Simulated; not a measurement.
## HfO2 (111) on Pb(111): work function and capacitance

Aim: how a film of HfO2 (111) changes the work function of Pb(111), and how thick it looks to a field.

Method: plane-wave DFT, PBE, built-in PAW, in the first sound run; inputs show where later runs differ.

Report form: the programs' logs are mostly left out.

### 1. Starting point

The cell holds 4 atoms: 4 Pb. Its edges and angles: a = 3.592 Å, b = 3.592 Å, c = 26.398 Å, α = 90.0°, β = 90.0°, γ = 120.0°. Vacuum lies along c.

As a file:

```cif
data_structure
_symmetry_space_group_name_H-M 'P 1'
_symmetry_Int_Tables_number 1
_cell_length_a 3.5921
_cell_length_b 3.5921
_cell_length_c 26.3977
_cell_angle_alpha 90.000
_cell_angle_beta 90.000
_cell_angle_gamma 120.000
_cell_volume 294.98
loop_
_atom_site_label
_atom_site_type_symbol
_atom_site_fract_x
_atom_site_fract_y
_atom_site_fract_z
_atom_site_occupancy
Pb1 Pb 0.00000 0.00000 0.34094 1
Pb2 Pb 0.66667 0.33333 0.44698 1
Pb3 Pb 0.33333 0.66667 0.55302 1
Pb4 Pb 0.00000 0.00000 0.65906 1
```

### 2. The bare metal

The metal alone, strained to the film's lattice, gives the work function from which the change is counted. The dipole correction removes the false field that a one-sided slab makes across the periodic vacuum, so each face gets a flat vacuum level of its own.

File input.yaml:

```yaml
crystal:
  lattice:
    - [3.59210245, 0.0, 0.0]
    - [-1.79605122, 3.11085197, 0.0]
    - [0.0, 0.0, 26.3976740824]
  atoms:
    - { symbol: Pb, position: [0.0, 0.0, 0.3409391286] }
    - { symbol: Pb, position: [0.66666667, 0.33333333, 0.4469797095] }
    - { symbol: Pb, position: [0.33333333, 0.66666667, 0.5530202905] }
    - { symbol: Pb, position: [0.0, 0.0, 0.6590608714] }
kpoints:
  mp_grid: { grid: [12, 12, 1] }
hamiltonian:
  xc: pbe
scf:
  occupations: { method: fermi_dirac, width: 0.1 }
  convergence: { dr2_threshold: 1.0e-09 }
efield:
  axis: 3
  dipole_correction: true
  ramp_position: 0.97
  ramp_width: 0.06
relax:
  f_tol: 0.005
  max_steps: 90
  constraints: [{ sites: [0, 1] }]
output:
  write_potential: true
  write_density: true
  volumetric_format: npy
```

On the command line:

```console
$ dft run input.yaml --threads 4 --pin off --max-ram 12288MiB --backend cpu --events-out ev --progress --plain --runs-dir out
```

Elapsed: 15 s, on 4 threads of Arm Neoverse V1, shared host; peak memory 0.64 GiB.

Step by step:

| step | energy less that of the first step (eV) | largest force component (eV/Å) |
| --- | --- | --- |
| 1 | 0.0000 | 0.2149 |
| 2 | -0.0135 | 0.0633 |
| 3 | -0.0148 | 0.0078 |
| 4 | -0.0149 | 0.0011 |

The run keeps the 6 symmetry operations that it works with, so distortions that break them were not tested.

The atoms that moved most (Å):

| atom | dx | dy | dz | length |
| --- | --- | --- | --- | --- |
| Pb3 | 0.000 | 0.000 | 0.171 | 0.171 |
| Pb4 | 0.000 | 0.000 | 0.130 | 0.130 |

Final coordinates:

```xyz
4
Lattice="3.5921 0.0000 0.0000 -1.7961 3.1109 0.0000 0.0000 0.0000 26.3977" Properties=species:S:1:pos:R:3
Pb    0.0000    0.0000    9.0000
Pb    1.7961    1.0370   11.7992
Pb    0.0000    2.0739   14.7696
Pb    0.0000    0.0000   17.5274
```

Numbers from this step:

| Property | Result |
| --- | --- |
| energy at zero smearing | -47625.2980 eV |
| work function, upper face | 3.861 eV |
| dipole along the normal | -5.03e-4 e·Å |

Running mean over 2.799 and then 2.933 Å of the planar mean; the ramp of the sawtooth is left out. The electron's electrostatic potential energy less the Fermi level by z:

| z (Å) | electron's electrostatic potential energy less the Fermi level (eV) |
| --- | --- |
| 3.5 | 3.85 |
| 4.0 | 3.85 |
| 4.5 | 3.83 |
| 5.0 | 3.79 |
| 5.5 | 3.64 |
| 6.0 | 3.19 |
| 6.5 | 2.30 |
| 7.0 | 1.03 |
| 7.5 | -0.437 |
| 8.0 | -1.91 |
| 8.5 | -3.27 |
| 9.0 | -4.30 |
| 9.5 | -4.90 |
| 10.0 | -5.12 |
| 10.5 | -5.16 |
| 11.0 | -5.14 |
| 11.5 | -5.03 |
| 12.0 | -4.89 |
| 12.5 | -4.76 |
| 13.0 | -4.71 |
| 13.5 | -4.71 |
| 14.0 | -4.77 |
| 14.5 | -4.91 |
| 15.0 | -5.10 |
| 15.5 | -5.24 |
| 16.0 | -5.28 |
| 16.5 | -5.24 |
| 17.0 | -5.02 |
| 17.5 | -4.41 |
| 18.0 | -3.37 |
| 18.5 | -1.99 |
| 19.0 | -0.512 |
| 19.5 | 0.958 |
| 20.0 | 2.25 |
| 20.5 | 3.16 |
| 21.0 | 3.64 |
| 21.5 | 3.79 |
| 22.0 | 3.84 |
| 22.5 | 3.85 |
| 23.0 | 3.86 |

The relaxation took 4 steps and lowered the energy by 0.015 eV; the largest force on the free atoms ends at 0.0011 eV/Å.

The work function of the upper face is 3.86 eV.

### 3. Film on the metal, relaxed, 7 atoms, units 1

System of this step: 1 unit of HfO2 (111) on Pb(111). The cell holds 7 atoms: 4 Pb, 2 O and 1 Hf. Cell: a = 3.592 Å, b = 3.592 Å, c = 30.090 Å, α = 90.0°, β = 90.0°, γ = 120.0°. Regions: metal, 4 atoms (4 Pb); film, 3 atoms (2 O and 1 Hf). Vacuum lies along c.

The structure is relaxed first, because levels and dipoles at a surface follow the positions of the outer atoms.

input.yaml, the sections that differ from step 2:

```yaml
crystal:
  lattice:
    - [3.59210245, 0.0, 0.0]
    - [-1.79605122, 3.11085197, 0.0]
    - [0.0, 0.0, 30.0901437662]
  atoms:
    - { symbol: Pb, position: [0.0, 0.0, 0.2991012629] }
    - { symbol: Pb, position: [0.66666667, 0.33333333, 0.392129223] }
    - { symbol: Pb, position: [0.33333333, 0.66666667, 0.4851571831] }
    - { symbol: Pb, position: [0.0, 0.0, 0.5781851432] }
    - { symbol: O, position: [0.0, 0.0, 0.6521628555] }
    - { symbol: Hf, position: [0.66666666, 0.33333334, 0.6765307963] }
    - { symbol: O, position: [0.33333333, 0.66666667, 0.7008987371] }
# kpoints, hamiltonian, scf, efield, relax, output: as in step 2
```

Run time: 1.9 min. Hardware: 4 threads; peak memory 0.88 GiB.

The steps of the relaxation:

| step | energy less that of the first step (eV) | largest force component (eV/Å) |
| --- | --- | --- |
| 1 | 0.0000 | 1.6204 |
| 2 | -0.3081 | 0.6607 |
| 3 | -0.4153 | 0.1840 |
| 4 | -0.4689 | 0.1604 |
| 5 | -0.5020 | 0.0930 |
| 6 | -0.5197 | 0.0755 |
| 7 | -0.5273 | 0.0597 |
| 8 | -0.5284 | 0.0172 |
| 9 | -0.5284 | 0.0239 |
| 10 | -0.5286 | 0.0011 |
| 11 | -0.5286 | 0.0005 |

The run keeps the 6 symmetry operations that it works with, so distortions that break them were not tested.

The atoms that moved most (Å):

| atom | dx | dy | dz | length |
| --- | --- | --- | --- | --- |
| O7 | 0.000 | 0.000 | 1.281 | 1.281 |
| Hf6 | 0.000 | 0.000 | 1.204 | 1.204 |
| O5 | 0.000 | 0.000 | 1.130 | 1.130 |
| Pb4 | 0.000 | 0.000 | 0.154 | 0.154 |
| Pb3 | 0.000 | 0.000 | 0.134 | 0.134 |

This step gave:

```yaml
energy_at_zero_smearing: -64485.3162 eV
work_function_upper_face: 3.929 eV
work_function_lower_face: 3.875 eV
dipole_along_the_normal: -0.003351 e·Å
step_between_the_vacuum_levels: 0.05427 eV
```

Running mean over 2.799 and then 2.933 Å of the planar mean; the ramp of the sawtooth is left out. The electron's electrostatic potential energy less the Fermi level by z:

| z (Å) | electron's electrostatic potential energy less the Fermi level (eV) |
| --- | --- |
| 3.5 | 3.87 |
| 4.0 | 3.87 |
| 4.5 | 3.86 |
| 5.0 | 3.81 |
| 5.5 | 3.66 |
| 6.0 | 3.21 |
| 6.5 | 2.32 |
| 7.0 | 1.04 |
| 7.5 | -0.421 |
| 8.0 | -1.90 |
| 8.5 | -3.26 |
| 9.0 | -4.29 |
| 9.5 | -4.89 |
| 10.0 | -5.10 |
| 10.5 | -5.15 |
| 11.0 | -5.13 |
| 11.5 | -5.05 |
| 12.0 | -4.93 |
| 12.5 | -4.83 |
| 13.0 | -4.80 |
| 13.5 | -4.79 |
| 14.0 | -4.82 |
| 14.5 | -4.90 |
| 15.0 | -5.00 |
| 15.5 | -5.08 |
| 16.0 | -5.11 |
| 16.5 | -5.08 |
| 17.0 | -4.91 |
| 17.5 | -4.43 |
| 18.0 | -3.73 |
| 18.5 | -3.11 |
| 19.0 | -2.82 |
| 19.5 | -3.01 |
| 20.0 | -3.73 |
| 20.5 | -4.84 |
| 21.0 | -5.86 |
| 21.5 | -6.29 |
| 22.0 | -5.88 |
| 22.5 | -4.54 |
| 23.0 | -2.57 |
| 23.5 | -0.481 |
| 24.0 | 1.31 |
| 24.5 | 2.62 |
| 25.0 | 3.45 |
| 25.5 | 3.82 |
| 26.0 | 3.91 |
| 26.5 | 3.92 |

The relaxation took 11 steps and lowered the energy by 0.53 eV; the largest force on the free atoms ends at 5.2e-4 eV/Å.

The work function is now 3.93 eV, +0.07 eV from the bare metal.

### 4. Atoms held, 7 atoms, units 1, field 0.1 V/Å

A sawtooth potential applies the field, turning back in the middle of the vacuum. With the dipole correction the typed value is the field outside the slab. The induced dipole is small, so the SCF threshold is tight.

File input.yaml:

```yaml
crystal:
  lattice:
    - [3.5921024473, -2.9e-09, 0.0]
    - [-1.7960512211, 3.1108519738, 0.0]
    - [0.0, 0.0, 30.0901437662]
  atoms:
    - { symbol: Pb, position: [0.0, 0.0, 0.2991012629] }
    - { symbol: Pb, position: [0.6666666667, 0.3333333333, 0.392129223] }
    - { symbol: Pb, position: [0.3333333333, 0.6666666667, 0.4896013645] }
    - { symbol: Pb, position: [0.0, 0.0, 0.5832971568] }
    - { symbol: O, position: [0.0, 0.0, 0.6897249767] }
    - { symbol: Hf, position: [0.6666666667, 0.3333333333, 0.7165577113] }
    - { symbol: O, position: [0.3333333333, 0.6666666667, 0.7434858844] }
kpoints:
  mp_grid: { grid: [12, 12, 1] }
hamiltonian:
  xc: pbe
scf:
  occupations: { method: fermi_dirac, width: 0.1 }
  convergence: { dr2_threshold: 1.0e-10 }
efield:
  axis: 3
  dipole_correction: true
  ramp_position: 0.97
  ramp_width: 0.06
  amplitude: 0.1
output:
  write_potential: true
  write_density: true
  volumetric_format: npy
```

Elapsed: 21 s, on 4 threads; peak memory 0.92 GiB.

This step gave:

```
energy at zero smearing : -64485.3207 eV
dipole along the normal : 0.09120 e·Å
```

The dipole is 0.0912 e·Å.

### 5. Atoms held, 7 atoms, units 1, field -0.1 V/Å

input.yaml: that of step 4 with these lines changed.

```diff
@@ -25,3 +25,3 @@
   ramp_width: 0.06
-  amplitude: 0.1
+  amplitude: -0.1
 output:
```

Run time: 21 s. Hardware: 4 threads; peak memory 0.92 GiB; 82 s of CPU time.

This step gave:

| Property | Result |
| --- | --- |
| energy at zero smearing | -64485.3210 eV |
| dipole along the normal | -0.09795 e·Å |

The dipole is -0.0980 e·Å.

### 6. Response with the atoms held, 7 atoms, units 1

This step: plane-wave DFT, PBE, built-in PAW; a film on a metal in a field, atoms held.

The two fields give this film's response with the atoms held: the electronic part.

This step gave:

```
equivalent conductor thickness p/(ε₀AE) : 15.32 Å
distance between the outer atoms        : 13.37 Å
vacuum-equivalent thickness             : -0.1696 Å
film thickness                          : 4.820 Å
```

Local field over the applied field, running mean. From the potentials at -0.1 and 0.1 V/Å; running mean over 2.799 and then 2.933 Å. Table of local field over applied field by z:

z (Å), local field over applied field and a bar from the least value:
```
      4.5      0.973 ##############################
      5.0      0.943 #############################
      5.5      0.890 ###########################
      6.0      0.810 #########################
      6.5      0.703 ######################
      7.0      0.577 ##################
      7.5      0.439 ##############
      8.0      0.305 ##########
      8.5      0.190 ######
      9.0      0.104 ###
      9.5      0.045 ##
     10.0      0.010 #
     10.5     -0.005 
     11.0     -0.008 
     11.5     -0.005 
     12.0     -0.002 
     12.5      0.002 
     13.0      0.005 
     13.5      0.006 
     14.0      0.006 
     14.5      0.005 
     15.0      0.003 
     15.5      0.001 
     16.0     -0.001 
     16.5      0.002 
     17.0      0.011 #
     17.5      0.026 #
     18.0      0.047 ##
     18.5      0.074 ##
     19.0      0.102 ###
     19.5      0.125 ####
     20.0      0.143 #####
     20.5      0.161 #####
     21.0      0.187 ######
     21.5      0.231 #######
     22.0      0.299 #########
     22.5      0.395 ############
     23.0      0.511 ################
     23.5      0.635 ####################
     24.0      0.750 #######################
     24.5      0.845 ##########################
     25.0      0.915 ############################
     25.5      0.960 ##############################
```

Electrons, planar mean, per unit field. The induced electron density by z:

| z (Å) | induced electron density (e/Å³ per V/Å) |
| --- | --- |
| 4.5 | 5.0e-5 |
| 5.0 | 1.2e-4 |
| 5.5 | 2.8e-4 |
| 6.0 | 6.1e-4 |
| 6.5 | 0.00127 |
| 7.0 | 0.00234 |
| 7.5 | 0.00336 |
| 8.0 | 0.00268 |
| 8.5 | 3.5e-4 |
| 9.0 | -2.6e-4 |
| 9.5 | -6.1e-5 |
| 10.0 | 6.2e-4 |
| 10.5 | 3.0e-5 |
| 11.0 | -3.0e-4 |
| 11.5 | -1.6e-4 |
| 12.0 | -1.7e-5 |
| 12.5 | -6.1e-5 |
| 13.0 | -1.3e-4 |
| 13.5 | 1.1e-4 |
| 14.0 | 7.1e-5 |
| 14.5 | 1.8e-5 |
| 15.0 | 4.5e-5 |
| 15.5 | 1.2e-4 |
| 16.0 | -2.3e-5 |
| 16.5 | -2.7e-4 |
| 17.0 | 8.7e-5 |
| 17.5 | 3.6e-4 |
| 18.0 | -2.6e-5 |
| 18.5 | -0.00110 |
| 19.0 | -0.00118 |
| 19.5 | -3.8e-4 |
| 20.0 | 4.1e-4 |
| 20.5 | -3.1e-4 |
| 21.0 | 0.00133 |
| 21.5 | -2.3e-4 |
| 22.0 | -6.7e-4 |
| 22.5 | -0.00169 |
| 23.0 | -0.00327 |
| 23.5 | -0.00244 |
| 24.0 | -0.00111 |
| 24.5 | -4.2e-4 |
| 25.0 | -1.5e-4 |
| 25.5 | -4.6e-5 |

By hand: between -0.1 and 0.1 V/Å the dipole changes by 0.1892 e·Å, a slope of 0.9458 e·Å²/V. A perfect conductor of thickness t has p = ε₀AEt, so t = 180.95 × 0.9458 / 11.174 = 15.32 Å (e/ε₀ = 180.95 V·Å, A in Å²).

From the metal's top layer to the film's top atom it is 4.8 Å, gap included. Seen from far outside, the potential is that of a bare conductor whose surface lies 0.17 Å over the top atom: the vacuum-equivalent thickness, -0.17 Å.

### 7. Relaxing in the field, 7 atoms, units 1, field 0.1 V/Å

This step: plane-wave DFT, PBE, built-in PAW.

Now the atoms may follow the field. A weak field makes forces of meV/Å to tens of meV/Å, so the force tolerance is set well below the usual one.

input.yaml: that of step 5 with these lines changed.

```diff
@@ -25,3 +25,7 @@
   ramp_width: 0.06
-  amplitude: -0.1
+  amplitude: 0.1
+relax:
+  f_tol: 0.001
+  max_steps: 60
+  constraints: [{ sites: [0, 1] }]
 output:
```

Wall time 37 s (4 threads); peak memory 0.86 GiB.

No atom moved by 0.005 Å in the relaxation.

This step gave:

- energy at zero smearing: -64485.3208 eV
- dipole along the normal: 0.09466 e·Å

The relaxation took 3 steps and lowered the energy by 1.7e-4 eV; the largest force on the free atoms ends at 4.6e-4 eV/Å.

The dipole is 0.0947 e·Å.

### 8. Field on, atoms free, 7 atoms, units 1, field -0.1 V/Å

The opposite sign, again from the field-free geometry; the difference of the two cancels what relaxes without a field.

input.yaml: that of step 7 with these lines changed.

```diff
@@ -25,3 +25,3 @@
   ramp_width: 0.06
-  amplitude: 0.1
+  amplitude: -0.1
 relax:
```

Run time: 53 s. Hardware: 4 threads; peak memory 0.86 GiB.

Relaxation path:

| step | energy less that of the first step (eV) | largest force component (eV/Å) |
| --- | --- | --- |
| 1 | 0.0000 | 0.0739 |
| 2 | -0.0001 | 0.0478 |
| 3 | -0.0002 | 0.0006 |
| 4 | -0.0002 | 0.0005 |
| 5 | -0.0002 | 0.0001 |

The run keeps the 6 symmetry operations that it works with, so distortions that break them were not tested.

Numbers from this step:

* energy at zero smearing: -64485.3213 eV
* dipole along the normal: -0.1013 e·Å

The relaxation took 5 steps and lowered the energy by 1.7e-4 eV; the largest force on the free atoms ends at 6.6e-5 eV/Å.

The dipole is -0.101 e·Å.

### 9. Response with the atoms relaxed, 7 atoms, units 1

This step: plane-wave DFT, PBE, built-in PAW; a film on a metal in a field, atoms relaxed.

The two relaxed runs give the static response.

Numbers from this step:

```yaml
equivalent_conductor_thickness_p_eps_0ae: 15.86 Å
distance_between_the_outer_atoms: 13.38 Å
vacuum_equivalent_thickness: -0.7080 Å
film_thickness: 4.828 Å
```

Local field over the applied field, running mean. From the potentials at -0.1 and 0.1 V/Å; running mean over 2.799 and then 2.933 Å. The local field over applied field by z:

| z (Å) | local field over applied field |
| --- | --- |
| 5 | 0.943 |
| 6 | 0.810 |
| 7 | 0.576 |
| 8 | 0.305 |
| 9 | 0.104 |
| 10 | 0.0102 |
| 11 | -0.00801 |
| 12 | -0.00342 |
| 13 | 0.00541 |
| 14 | 0.0131 |
| 15 | 0.0134 |
| 16 | -0.00220 |
| 17 | -0.00331 |
| 18 | -0.00155 |
| 19 | 0.0615 |
| 20 | 0.0719 |
| 21 | 0.128 |
| 22 | 0.210 |
| 23 | 0.410 |
| 24 | 0.667 |
| 25 | 0.864 |

From the metal's top layer to the film's top atom it is 4.8 Å, gap included. Seen from far outside, the potential is that of a bare conductor whose surface lies 0.71 Å over the top atom: the vacuum-equivalent thickness, -0.71 Å.

(Part 1 of 3 ends here.)

[Logs are printed without paths, hosts, clocks, repeated set-up lines and the standing remarks that a program may print on its own settings, such as how far it seeks lower states.]

[Hosts, paths, dates, database ids (printed as entryN), source tags and the programs' standing remarks are cut or masked in the printed files.]

[Maps of the electrostatic potential energy from the program leave out the sawtooth potential of an applied field or a dipole correction, so their vacuum need not be flat; planar profiles and work functions include it.]
